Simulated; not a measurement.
# NaScSe2 (I-III-VI2 or I-V-VI2 ordering, started on the rocksalt lattice) (P4/nmm): a band-gap study from PBE to G0W0 at the band limit

Aim: a best estimate of the quasiparticle gap of NaScSe2 (I-III-VI2 or I-V-VI2 ordering, started on the rocksalt lattice) (P4/nmm), with each correction and its cost laid out.

Method: density functionals, hybrids, G0W0, plane waves, PAW.

The structure was built from a prototype and need not be the compound's stable phase.

### Step 1. Set-up

It takes space group P4/nmm (No. 129, tetragonal). The conventional cell has a = 4.167 Å, b = 4.167 Å, c = 11.785 Å, α = 90.00°, β = 90.00°, γ = 90.00°. Na has 6 Se at 2.95 Å nearest. Nearest to Se lie 1 Sc at 2.95 Å and 5 Na at 2.95 Å. Nearest to Se lie 1 Na at 2.95 Å and 5 Sc at 2.95 Å. Sc has 6 Se at 2.95 Å nearest. It derives from Na1Sc1Se2. Farther neighbours and most contacts between anions are not listed.

The start is a generated structure, not a measured one. The default PAW set here is soft_2. Its files were made with PBE.

### Step 2. Relaxing the structure

A relaxation at this level of theory: leftover forces would pass straight into the levels.

This step: DFT, PBE, plane waves, PAW.

File input.yaml:

```yaml
crystal:
  lattice:
    - [4.1666952975, 0.0, 0.0]
    - [0.0, 4.1666952975, 0.0]
    - [0.0, 0.0, 11.785194]
  atoms:
    - { symbol: Na, position: [0.5, 0.0, 0.875] }
    - { symbol: Se, position: [0.5, 0.0, 0.125] }
    - { symbol: Na, position: [0.0, 0.5, 0.125] }
    - { symbol: Se, position: [0.0, 0.5, 0.375] }
    - { symbol: Sc, position: [0.5, 0.0, 0.375] }
    - { symbol: Se, position: [0.5, 0.0, 0.625] }
    - { symbol: Sc, position: [0.0, 0.5, 0.625] }
    - { symbol: Se, position: [0.0, 0.5, 0.875] }
kpoints:
  mp_grid: { grid: [6, 6, 2] }
hamiltonian:
  xc: pbe
scf:
  occupations: { method: fermi_dirac, width: 0.02 }
relax:
  f_tol: 0.01
  max_steps: 100
  cell: {}
```

Started as:

```bash
> dft run input.yaml --threads 4 --pin off --max-ram 17510MiB --backend cpu --events-out ev --progress --plain --runs-dir out
```

Numbers of over 12 decimals in the logs are rounded to 6 here.

What it wrote:

```text
Engine: dft, aarch64-unknown-linux-gnu
Pseudopotentials: kind: paw
Pseudopotential: Na, paw, valence charge 9, recommended cutoff 420 eV (normal), Na.paw
Pseudopotential: Se, paw, valence charge 16, recommended cutoff 420 eV (normal), Se.paw
Pseudopotential: Sc, paw, valence charge 11, recommended cutoff 420 eV (normal), Sc.paw
Functional definition: PBE
  parameter kappa = 0.804
  parameter beta = 0.066725
  exchange = pbe_x(kappa = kappa, mu = beta*pi^2/3)
  correlation = pbe_c(beta = beta)
Crystal: 8 atoms, lattice volume = 204.607 Å³
Basis set: ecut = 420 eV, 3943 PW (Γ), exchange–correlation on 60×60×160 points (8 copies of the dense FFT grid, shifted against one another)
Bands: 63, of which v1, the nominal top of the filled ones, is band 52 counted from 1 (51 counted from 0)
Symmetry: 16 space group operations
Space group: P4/nmm (ITA 129), of the structure as read, at distance tolerance 5.9e-5 Å
k-points: 20 of 72
Non-local potential: Na, projectors of the file, l = 0: 3, l = 1: 2, l = 2: 1
Non-local potential: Se, projectors of the file, l = 0: 2, l = 1: 2, l = 2: 3, l = 3: 1
Non-local potential: Sc, projectors of the file, l = 0: 3, l = 1: 2, l = 2: 3, l = 3: 1
PAW form: soft (Blöchl's): semilocal exchange-correlation on the pseudo side does not see the compensation charge
PAW one-centre angular grid: Na, 110 points (default); XC on 64 Gauss nodes
PAW one-centre angular grid: Se, 590 points (default); XC on 64 Gauss nodes
PAW one-centre angular grid: Sc, 590 points (default); XC on 64 Gauss nodes
Initial density: superposition of atomic densities (neutral atoms: chi_scale 0, normalization atom), corrected by the library's trained network
Initial wavefunctions: pseudopotential atomic-orbital guess
Functional: x = pbe(κ = 0.804, μ = 0.219515), c = pbe(β = 0.066725)
SCF iter   1: F=—  HF=-29130.427932 eV  |F-HF|=—  |Δ(HF+E_count)|=         —  Δρ=5.18e-3  dr2=5.08e-1  ethr=1.77e-3  ⟨swp⟩=6.3  Hψ=4167  notcnv=0  defer=2
preconditioner: auto → LDOS  [metal: Δε(μ)=0.032 eV  Ē_g=6.402 eV  σ=0.020 eV  W_gap=0.36  n_scr=56 (ndim 8)  ℏωp=14.7 eV  f_vac=0.013  D(μ)=5.89/eV (n_scr^D=48)  β→1.0]
SCF iter   2: F=—  HF=-29130.408758 eV  |F-HF|=—  |Δ(HF+E_count)|=   1.92e-2  Δρ=2.03e-3  dr2=1.90e-2  ethr=4.88e-4  ⟨swp⟩=1.9  Hψ=1524  notcnv=0  defer=36
SCF iter   3: F=—  HF=-29130.406229 eV  |F-HF|=—  |Δ(HF+E_count)|=   2.53e-3  Δρ=4.91e-4  dr2=2.00e-3  ethr=1.83e-5  ⟨swp⟩=2.0  Hψ=1959  notcnv=0  defer=52
SCF iter   4: F=—  HF=-29130.406128 eV  |F-HF|=—  |Δ(HF+E_count)|=   1.02e-4  Δρ=2.24e-4  dr2=4.88e-4  ethr=1.93e-6  ⟨swp⟩=2.0  Hψ=1488  notcnv=0  defer=52
[...]
basis re-selected at this cell: Δ(F+E_penalty+E_count) = +1.173e-3 eV, ΔP = +0.003 GPa vs the last step (what re-selecting the basis moved, of the pressure what is left beyond the Pulay correction that the steps carried, after the strain that the cell walked since its last selection, with what the two solves' SCF thresholds leave and, on support functions, any second-order correction that the steps lacked; it is no measure of the basis error at this ecutwfc). The dense FFT grid was sized anew with the basis: this SCF ran on 27×27×80 points, the steps before it on 30×30×80, so part of this shift can come from that change (see relax.cell in the input reference). [rest of the remark cut]
SCF converged after 7 iterations
Free energy (F): -29132.163142 eV
Harris-Foulkes:  -29132.163142 eV  (|F-HF|=7.28e-11)
Internal energy: -29132.162947 eV  (E = F + TS)
E sigma→0 (E₀):  -29132.163044 eV
Entropy (-TS):   -0.000195 eV (-0.024 meV/atom)
Fermi energy:    6.909918 eV
--- Per-component energies (eV) ---
  E_band       = -2298.192260
  E_kinetic    = 1242.183382
  E_local      = -14256.809924  (includes V_loc(G=0)·N_el)
  E_nonlocal   = -1993.522819
  E_hartree    = 6448.706396
  E_xc         = -708.418062
  E_vxc        = -757.731017  (∫ρ·V_xc dr)
  E_paw        = -10078.985180  (= ΣΔE_a)
  E_vpaw       = 570.277611  (= ΣTr[D̂ρ^β])
  E_aug_tail   = -0.002366  (compensation charges beyond the density's cutoff)
  E_ewald      = -9785.314374
  E_smearing   = -0.000195  (= −TS)
  E_closure    = -0.000000  (closes the sum)
  Σ components = -29132.163142   (vs F -29132.163142, Δ=0.00e0)
--- Forces (eV/Å), atoms counted from 1 ---
  atom   1  Na    -0.00000000     0.00000000     0.00060344
  atom   2  Se    -0.00000000     0.00000000     0.00133794
  atom   3  Na    -0.00000000     0.00000000    -0.00060344
  atom   4  Se    -0.00000000     0.00000000     0.00123221
  atom   5  Sc    -0.00000000     0.00000000     0.00107377
  atom   6  Se    -0.00000000     0.00000000    -0.00123221
  atom   7  Sc    -0.00000000     0.00000000    -0.00107377
  atom   8  Se    -0.00000000     0.00000000    -0.00133794
  max |Σ_I F_I| component: 2.60e-27 eV/Å
--- Stress (GPa, compression-positive) ---
       -0.018655       0.000000      -0.000000
        0.000000      -0.018655       0.000000
       -0.000000       0.000000       0.014977
  P = ⅓ Tr σ = -0.0074 GPa (-0.074 kbar)
--- Relaxed structure (7 steps of the walk, 6 accepted, 1 SCFs on fresh bases) ---
  F+E_penalty+E_count = -29132.16314168 eV   max|allowed force component| = 1.338e-3 eV/Å   (the final SCF, on the basis selected at the relaxed cell)
  cell:  # Å, volume = 188.3847 Å³
    - [4.012705, 0, 0.0]
    - [0, 4.012705, 0.0]
    - [0.0, 0.0, 11.699606]
  atoms:
    - { symbol: Na, position: [0.5, 0, 0.888028] }
    - { symbol: Se, position: [0.5, 0, 0.151310] }
    - { symbol: Na, position: [0, 0.5, 0.111972] }
    - { symbol: Se, position: [0, 0.5, 0.394422] }
    - { symbol: Sc, position: [0.5, 0, 0.361149] }
    - { symbol: Se, position: [0.5, 0, 0.605578] }
    - { symbol: Sc, position: [0, 0.5, 0.638851] }
    - { symbol: Se, position: [0, 0.5, 0.848690] }
```

Run time: 33 s. Hardware: 4 threads of Arm Neoverse V1, shared host; peak memory 0.73 GiB; 2 min of CPU time.

The steps of the relaxation:

```tsv
step	energy less that of the first step (eV)	largest force component (eV/Å)	pressure (GPa)	volume (Å³)
1	0.0000	2.0609	-5.85	204.61
2	-1.5354	0.9220	-2.13	192.03
3	-0.9722	3.8897	4.13	185.90
4	-1.7138	0.4490	-0.41	187.77
5	-1.7541	0.1606	0.38	187.33
6	-1.7580	0.0212	0.02	188.31
7	-1.7583	0.0015	-0.01	188.38
8*	-1.7572	0.0013	-0.01	188.38
```

Relaxation steps marked * repeat the geometry before them on a plane-wave basis chosen anew for their cell, so energy and pressure can jump there. Relaxation step 3 was tried and not accepted.

Forces are held to the 16 operations that the run works with; a distortion that breaks them can't arise in this run.

```tsv
conventional cell, symmetrised	before	after	change
a (Å)	4.167	4.013	-3.7 %
b (Å)	4.167	4.013	-3.7 %
c (Å)	11.785	11.700	-0.7 %
volume (Å³/atom)	25.58	23.55	-7.9 %
```

The atoms that moved most (Å, as changes of fractional coordinates times the final cell):

```tsv
atom	dx	dy	dz	length
Se2	0.000	0.000	0.308	0.308
Se8	0.000	0.000	-0.308	0.308
Se6	0.000	0.000	-0.227	0.227
Se4	0.000	0.000	0.227	0.227
Sc7	0.000	0.000	0.162	0.162
Sc5	0.000	0.000	-0.162	0.162
Na3	0.000	0.000	-0.152	0.152
Na1	0.000	0.000	0.152	0.152
```

The relaxed structure:

```cif
data_structure
_symmetry_space_group_name_H-M 'P 1'
_symmetry_Int_Tables_number 1
_cell_length_a 4.0127
_cell_length_b 4.0127
_cell_length_c 11.6996
_cell_angle_alpha 90.000
_cell_angle_beta 90.000
_cell_angle_gamma 90.000
_cell_volume 188.38
loop_
_atom_site_label
_atom_site_type_symbol
_atom_site_fract_x
_atom_site_fract_y
_atom_site_fract_z
_atom_site_occupancy
Na1 Na 0.50000 0.00000 0.88803 1
Se2 Se 0.50000 0.00000 0.15131 1
Na3 Na 0.00000 0.50000 0.11197 1
Se4 Se 0.00000 0.50000 0.39442 1
Sc5 Sc 0.50000 0.00000 0.36115 1
Se6 Se 0.50000 0.00000 0.60558 1
Sc7 Sc 0.00000 0.50000 0.63885 1
Se8 Se 0.00000 0.50000 0.84869 1
```

### Step 3. PBE bands

Levels along a band path, at the cheap level, show where the edges lie and whether the meshes to come will hold them.

File input.yaml:

```yaml
crystal:
  lattice:
    - [4.0127046193, 0.0, 0.0]
    - [0.0, 4.0127046193, 0.0]
    - [0.0, 0.0, 11.6996061728]
  atoms:
    - { symbol: Na, position: [0.5, 0.0, 0.8880275922] }
    - { symbol: Se, position: [0.5, 0.0, 0.1513099222] }
    - { symbol: Na, position: [0.0, 0.5, 0.1119724078] }
    - { symbol: Se, position: [0.0, 0.5, 0.3944215244] }
    - { symbol: Sc, position: [0.5, 0.0, 0.3611485086] }
    - { symbol: Se, position: [0.5, 0.0, 0.6055784756] }
    - { symbol: Sc, position: [0.0, 0.5, 0.6388514914] }
    - { symbol: Se, position: [0.0, 0.5, 0.8486900778] }
kpoints:
  mp_grid: { grid: [6, 6, 2] }
  band_path:
    path:
      - [[0.0, 0.0, 0.0], [0.0, 0.5, 0.0], [0.5, 0.5, 0.0], [0.0, 0.0, 0.0], [0.0, 0.0, 0.5], [0.0, 0.5, 0.5], [0.5, 0.5, 0.5], [0.0, 0.0, 0.5]]
      - [[0.0, 0.5, 0.0], [0.0, 0.5, 0.5]]
      - [[0.5, 0.5, 0.0], [0.5, 0.5, 0.5]]
    npoints: 10
hamiltonian:
  xc: pbe
scf:
  occupations: { method: fermi_dirac, width: 0.02 }
  n_extra_bands: 6
output:
  eigenvalues: true
  forces: true
  stress: true
  write_density: true
  write_potential: true
  elf: true
  volumetric_format: npy
```

What it wrote:

```text
[...]
Crystal: 8 atoms, lattice volume = 188.385 Å³
Basis set: ecut = 420 eV, 3687 PW (Γ), exchange–correlation on 54×54×160 points (8 copies of the dense FFT grid, shifted against one another)
Bands: 58, of which v1, the nominal top of the filled ones, is band 52 counted from 1 (51 counted from 0)
Symmetry: 16 space group operations
[...]
k-points: 20 of 72
[...]
SCF iter   1: F=—  HF=-29132.167311 eV  |F-HF|=—  |Δ(HF+E_count)|=         —  Δρ=2.47e-3  dr2=3.30e-2  ethr=1.77e-3  ⟨swp⟩=6.0  Hψ=4129  notcnv=0
[...]
SCF iter   7: F=-29132.163142 eV  HF=-29132.163142 eV  |F-HF|=6.15e-8  |Δ(HF+E_count)|=   2.50e-7  Δρ=5.88e-6  dr2=9.46e-8  ethr=9.62e-11  ⟨swp⟩=10.8  Hψ=9471  notcnv=0
SCF 1 converged in 7 iterations: F = -29132.163142 eV  dr2 = 9.46e-8
[...]
NSCF: frozen V_eff on 93 k-points
SCF converged after 7 iterations
Free energy (F): -29132.163142 eV
[...]
Internal energy: -29132.162947 eV  (E = F + TS)
E sigma→0 (E₀):  -29132.163044 eV
Entropy (-TS):   -0.000195 eV (-0.024 meV/atom)
Fermi energy:    6.909938 eV
[...]
--- Forces (eV/Å), atoms counted from 1 ---
  atom   1  Na    -0.00000000     0.00000000     0.00054801
  atom   2  Se     0.00000000     0.00000000     0.00127874
  atom   3  Na    -0.00000000     0.00000000    -0.00054801
  atom   4  Se     0.00000000     0.00000000     0.00114427
  atom   5  Sc     0.00000000    -0.00000000     0.00107315
  atom   6  Se    -0.00000000     0.00000000    -0.00114427
  atom   7  Sc     0.00000000    -0.00000000    -0.00107315
  atom   8  Se    -0.00000000     0.00000000    -0.00127874
  max |Σ_I F_I| component: 4.34e-19 eV/Å
--- Stress (GPa, compression-positive) ---
       -0.018569       0.000000      -0.000000
        0.000000      -0.018569       0.000000
       -0.000000       0.000000       0.014924
  P = ⅓ Tr σ = -0.0074 GPa (-0.074 kbar)
--- Band table (eV; the first three rows and the last of 20) ---
  k-point 0: bands = [... 48 lower, 6.4806, 6.4806, 6.7838, 6.7838, 6.9953, 7.4615, 8.3599, 8.5281, ... 2 higher]
  k-point 1: bands = [... 48 lower, 6.6271, 6.6271, 6.6372, 6.6372, 6.9958, 7.4607, 8.3599, 8.5281, ... 2 higher]
  k-point 2: bands = [... 48 lower, 6.1828, 6.5357, 6.5646, 6.7674, 7.6082, 7.9258, 8.6836, 8.8945, ... 2 higher]
  k-point 19: bands = [... 48 lower, 5.1765, 5.1765, 5.6576, 5.6576, 8.7192, 8.7192, 8.9083, 8.9083, ... 2 higher]
```

Run time: 10 s. Hardware: 4 threads; peak memory 0.89 GiB; 40 s of CPU time.

Numbers from this step:

```yaml
pressure: -0.007405 GPa
filled_bands: 52
gap: 0.2011 eV
valence_top_at: k = (0.000, 0.400, 0.000)
conduction_bottom_at: Γ
least_direct_gap: 0.2115 eV
```

The gap is indirect, with the least direct gap 0.010 eV higher.

The electronic bands at the labelled points (eV, zero at the top of the highest nominally filled band):

```tsv
point	band 49	band 50	band 51	band 52	band 53	band 54	band 55	band 56
Γ	-0.31	-0.31	-0.01	-0.01	0.20	0.67	1.57	1.73
halfway	-1.02	-0.42	-0.20	-0.02	1.29	1.48	2.03	2.05
X	-1.32	-1.32	-0.02	-0.02	2.31	2.31	2.38	2.38
halfway	-1.30	-1.30	-0.95	-0.95	1.77	1.77	2.39	2.39
M	-1.33	-1.33	-1.08	-1.08	1.65	1.65	2.35	2.35
halfway	-1.06	-0.94	-0.78	-0.61	1.68	2.17	2.17	2.34
Γ	-0.31	-0.31	-0.01	-0.01	0.20	0.67	1.57	1.73
halfway	-0.27	-0.27	-0.06	-0.06	0.20	0.67	1.57	1.73
Z	-0.17	-0.17	-0.16	-0.16	0.20	0.67	1.57	1.73
halfway	-1.00	-0.21	-0.14	-0.08	1.29	1.48	2.04	2.06
R	-0.94	-0.94	-0.02	-0.02	2.19	2.19	2.37	2.37
halfway	-1.04	-1.04	-0.84	-0.84	1.84	1.84	2.22	2.22
A	-1.62	-1.62	-1.14	-1.14	1.93	1.93	2.11	2.11
halfway	-1.04	-1.03	-0.76	-0.44	1.77	2.15	2.15	2.33
Z	-0.17	-0.17	-0.16	-0.16	0.20	0.67	1.57	1.73
jump to X	-1.32	-1.32	-0.02	-0.02	2.31	2.31	2.38	2.38
halfway	-1.09	-1.09	-0.02	-0.02	2.26	2.26	2.37	2.37
R	-0.94	-0.94	-0.02	-0.02	2.19	2.19	2.37	2.37
jump to M	-1.33	-1.33	-1.08	-1.08	1.65	1.65	2.35	2.35
halfway	-1.42	-1.42	-1.11	-1.11	1.75	1.75	2.27	2.27
A	-1.62	-1.62	-1.14	-1.14	1.93	1.93	2.11	2.11
```

Electrostatic potential energy in the ac plane at fractional y = 0.000, with atoms of Na and Se and Sc within 0.2 Å of it. With pseudopotentials it is smooth inside the atoms' cores, unlike the true potential.

Ten even steps from '0' (-43 eV) to '9' (12 eV), each cell a mean:
```
99999988899999
99998632479999
99997300058999
99998632479999
99999988899999
99999999999999
99999999999999
99998766679999
99986577657999
99985678756899
99997666568999
99999888889999
99999888899999
99987654568899
99885200036899
99875100026899
99987533468899
99999877889999
99998766679999
99996677757999
99986678767999
99997666668999
99999988899999
99999999999999
```
Columns run along a (4.0 Å; values clipped at the 3rd and 97th percentile), rows up along c (11.7 Å). Atoms in or near the plane, at fractional coordinates: Na at (0.50, 0.89), Se at (0.50, 0.15), Sc at (0.50, 0.36), Se at (0.50, 0.61).

ELF in the ac plane at fractional y = 0.000, with atoms of Na and Se and Sc within 0.2 Å of it. It is the smooth field of the valence electrons, not physical close to the nuclei.

Ten even steps from '_' (0.01) to '@' (0.81), each cell a mean:
```
____________......__________
________..++******==________
________--##==--****..______
________..++******==________
____________....____________
____________......__________
____..::++**######**==::____
__..++##@@@@@@@@@@@@%%##--..
..--##@@@@%%**++##@@@@@@**::
..--##@@@@##--::==%%@@@@**::
__..++%%@@@@%%%%@@@@@@##==..
____::==##@@@@@@@@%%**==..__
______..::--------::..______
________..--**##++::________
....____++%%**++##%%::____..
..______**%%++--##%%--______
________..==**##**==________
____::==++++++++++++==--..__
__..**%%@@@@@@@@@@@@@@%%==..
__::##@@@@%%++==**@@@@@@++::
__--%%@@@@%%--::++%%@@@@**::
__::##@@@@@@@@%%@@@@@@@@++..
__..==**%%@@@@@@@@@@%%**::__
______::--==========--..____
```
Columns run along a (4.0 Å), rows up along c (11.7 Å). Atoms in or near the plane, at fractional coordinates: Na at (0.50, 0.89), Se at (0.50, 0.15), Sc at (0.50, 0.36), Se at (0.50, 0.61).

### Step 4. PBE+SOC

Spin-orbit coupling can split or shift the edges; a non-collinear run measures by how much.

This step: DFT, PBE with spin-orbit coupling, plane waves, PAW.

input.yaml, the sections that differ from step 3:

```yaml
kpoints:
  mp_grid: { grid: [6, 6, 2] }
  band_path:
    path:
      - [0.0, 0.0, 0.0]
      - [0.0, 0.5, 0.0]
      - [0.5, 0.5, 0.0]
      - [0.0, 0.0, 0.5]
      - [0.0, 0.5, 0.5]
      - [0.5, 0.5, 0.5]
      - [0.0, 0.4, 0.0]
    npoints: 1
scf:
  occupations: { method: fermi_dirac, width: 0.02 }
  n_extra_bands: 12
magnetization:
  noncollinear: true
  spin_orbit: true
output:
  eigenvalues: true
  forces: true
  stress: true
# crystal, hamiltonian: as in step 3
```

What it wrote:

```text
[...]
non-collinear run that drives no moment, with spin-orbit: no starting moment large enough to seed its density (crystal.atoms[].spin), no starting occupations that ask for one, no magnetisation constraint and no magnetic field, so the semilocal B_xc is pinned to zero
Crystal: 8 atoms, lattice volume = 188.385 Å³
[...]
k-point 0: bands = [... 100 lower, 6.7459, 6.7459, 6.8951, 6.8951, 6.9985, 6.9985, 7.4647, 7.4647, ... 8 higher]
  k-point 1: bands = [... 100 lower, 6.7382, 6.7382, 6.7388, 6.7388, 6.9989, 6.9989, 7.4639, 7.4639, ... 8 higher]
  k-point 2: bands = [... 100 lower, 6.6046, 6.6046, 6.8026, 6.8026, 7.6119, 7.6119, 7.9295, 7.9295, ... 8 higher]
  k-point 19: bands = [... 100 lower, 5.6812, 5.6812, 5.6812, 5.6812, 8.7197, 8.7197, 8.7197, 8.7197, ... 8 higher]
[key lines of the parts left out:]
SCF converged after 11 iterations
Magnetization: |M| = 0.0000 μB,  M = (+0.0000, +0.0000, +0.0000) μB
Free energy (F): -29132.968734 eV
Fermi energy:    6.940710 eV
P = ⅓ Tr σ = -0.0030 GPa (-0.030 kbar)
```

The job ended after 54 s (4 threads; peak memory 1.8 GiB).

This step gave:

* pressure: -0.003023 GPa
* gap: 0.1034 eV
* valence top at: Γ
* conduction bottom at: Γ
* least direct gap: 0.1034 eV

The gap stands −0.10 eV against PBE, and the valence top moves to Γ.

### Step 5. HSE06

HSE06 mixes in a quarter of exact exchange at short range. Exchange couples all pairs of k points, which makes a full band path dear, so levels are read on the mesh and at chosen points.

This step: DFT, HSE06, plane waves, PAW.

Edit input.yaml of step 4 so:

```diff
@@ -15,3 +15,3 @@
 kpoints:
-  mp_grid: { grid: [6, 6, 2] }
+  mp_grid: { grid: [4, 4, 2] }
   band_path:
@@ -27,12 +27,11 @@
 hamiltonian:
-  xc: pbe
+  xc: hse06
 scf:
-  occupations: { method: fermi_dirac, width: 0.02 }
-  n_extra_bands: 12
-magnetization:
-  noncollinear: true
-  spin_orbit: true
+  occupations: { method: fixed }
+  n_extra_bands: 6
 output:
   eigenvalues: true
-  forces: true
-  stress: true
+  write_density: true
+  write_potential: true
+  elf: true
+  volumetric_format: npy
```

What it wrote:

```text
[...]
davidson cushion auto → on  (no smearing: the cushion is to keep the highest requested band from converging to the state above it; pin scf.eigensolver.cushion to override)
Crystal: 8 atoms, lattice volume = 188.385 Å³
Basis set: ecut = 420 eV, 3687 PW (Γ)
Bands: 58, of which v1, the nominal top of the filled ones, is band 52 counted from 1 (51 counted from 0)
Symmetry: 16 space group operations
[...]
k-points: 12 of 32
[...]
E sigma→0 (E₀):  -29139.717049 eV
Fermi energy:    6.349006 eV
[...]
--- Band table (eV; the first three rows and the last of 12) ---
  k-point 0: bands = [... 48 lower, 6.0145, 6.0145, 6.3490, 6.3490, 7.2729, 7.8446, 8.7455, 8.9611, ... 2 higher]
  k-point 1: bands = [... 48 lower, 6.1692, 6.1692, 6.1940, 6.1940, 7.2735, 7.8436, 8.7455, 8.9610, ... 2 higher]
  k-point 2: bands = [... 48 lower, 5.2360, 5.8211, 6.1437, 6.3454, 8.5064, 8.7598, 9.2713, 9.2842, ... 2 higher]
  k-point 11: bands = [... 48 lower, 4.5475, 4.5475, 5.0070, 5.0070, 9.1087, 9.1087, 9.4274, 9.4274, ... 2 higher]
[key lines of the parts left out:]
Free energy (F): -29139.717049 eV
```

It took 2.1 min on 4 threads; peak memory 3.5 GiB; 7.6 min of CPU time.

Numbers from this step:

```yaml
gap: 0.9115 eV
valence_top_at: k = (0.000, 0.400, 0.000)
conduction_bottom_at: Γ
least_direct_gap: 0.9239 eV
```

The gap stands +0.71 eV against PBE.

(Continued in part 2 of 2.)

[Paths, hosts, dates, memory and timing lines, banners, echoed tables and standing remarks are left out of the program output.]

[Logs are printed without paths, hosts, clocks, repeated set-up lines and the standing remarks that a program may print on its own settings, such as how far it seeks lower states.]

[Runs of the session that timed out or met a known fault of the program may be left out.]

[Cells called generated may have been cut or substituted from an entry of the Crystallography Open Database or the Materials Project.]

[Hosts, paths, dates, database ids (printed as entryN), source tags and the programs' standing remarks are cut or masked in the printed files.]
